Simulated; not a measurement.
Entries from a set of simulations; values are calculated unless marked as measured.

```xyz
7
Lattice="2.806 0.000 0.000 -1.403 2.430 0.000 0.000 0.000 25.717" Properties=species:S:1:pos:R:3 subject="Mo2N(OH)2 MXene monolayer in a perpendicular field" method="plane-wave DFT, PBE-D3(BJ), built-in PAW (and 1 further level or step)" program="unnamed code" settings_of_one_run="cutoff 420 eV, 18×18×1 k-mesh, smearing width 0.02585 eV, 1 layers, stack Mo2N(OH)2 MXene monolayer" cost="4 runs, 7.6 min in all on 2 threads of Arm Neoverse N1, shared host (the runs of this entry)" notes="The program’s warnings: xc potential rough in thin density. The first relaxation ran with spin and lost its moment, and the later runs have none; other magnetic states were not tried. Spin-orbit coupling is left out, which matters for the bands of elements this heavy. The MXene’s terminations sit over the metal atoms of its far layer; the site over carbon or nitrogen, which some compounds prefer, was not run." gap_without_field="none" work_function_upper_face="2.32 eV" equivalent_conductor_thickness_atoms_held="13.5 Å"
H     0.000    1.620    9.000
O     0.000    1.620    9.978
Mo    1.403    0.810   11.411
N     0.000    0.000   12.858
Mo    0.000    1.620   14.305
O     1.403    0.810   15.738
H     1.403    0.810   16.717
```

[Logs are printed without paths, hosts, clocks, repeated set-up lines and the standing remarks that a program may print on its own settings, such as how far it seeks lower states.]

[Hosts, paths, dates, database ids (printed as entryN), source tags and the programs' standing remarks are cut or masked in the printed files.]

[Maps of the electrostatic potential energy from the program leave out the sawtooth potential of an applied field or a dipole correction, so their vacuum need not be flat; planar profiles and work functions include it.]
